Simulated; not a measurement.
# Calculated records

## Stack of 2H-TiBr2 under Ga2S2, shifted by a third of the diagonal in a perpendicular field

The cell holds 7 atoms: 2 Br, 1 Ti, 2 S and 2 Ga. Cell: a = 3.518 Å, b = 3.518 Å, c = 29.185 Å, α = 90.0°, β = 90.0°, γ = 120.0°. Regions: layer 1: 2H-TiBr2, 3 atoms (2 Br and 1 Ti); layer 2: Ga2S2, 4 atoms (2 S and 2 Ga). Vacuum lies along c.

```yaml
method: plane-wave DFT, PBE-D3(BJ), built-in PAW (and 3 further levels or steps)
program: unnamed code
settings_of_one_run: cutoff 420 eV, 18×18×1 k-mesh, smearing width 0.05 eV, 2 layers, stack of 2H-TiBr2 under Ga2S2, shifted by a third of the diagonal
cost: 11 runs, 7.7 min in all on 4 threads of Arm Neoverse V2, shared host (the runs of this entry)
notes: The program’s warnings: xc potential rough in thin density. Semilocal functionals give gaps that are too small, and excitons are not included. The field series itself is without spin-orbit coupling.
gap_without_field: 0.388 eV
ionisation_energy_upper_face: 4.08 eV
electron_affinity_upper_face: 3.69 eV
step_between_the_vacuum_levels: 0.116 eV
equivalent_conductor_thickness_atoms_held: 11.9 Å
largest_split_over_2k_that_stays_linear_in_k_at_0_v_a: 0.108 eV Å
largest_split_over_2k_that_stays_linear_in_k_at_0p2_v_a: 0.0388 eV Å
```

The induced dipole equals that of a perfect conductor 11.89 Å thick, while the outer atoms lie 11.19 Å apart; an out-of-plane ε follows only once a thickness t is chosen, by 1 − 1/ε = 11.89 Å / t. The two faces differ: the vacuum level above lies 0.12 eV higher than the one below.

[Logs are printed without paths, hosts, clocks, repeated set-up lines and the standing remarks that a program may print on its own settings, such as how far it seeks lower states.]

[Hosts, paths, dates, database ids (printed as entryN), source tags and the programs' standing remarks are cut or masked in the printed files.]

[Maps of the electrostatic potential energy from the program leave out the sawtooth potential of an applied field or a dipole correction, so their vacuum need not be flat; planar profiles and work functions include it.]
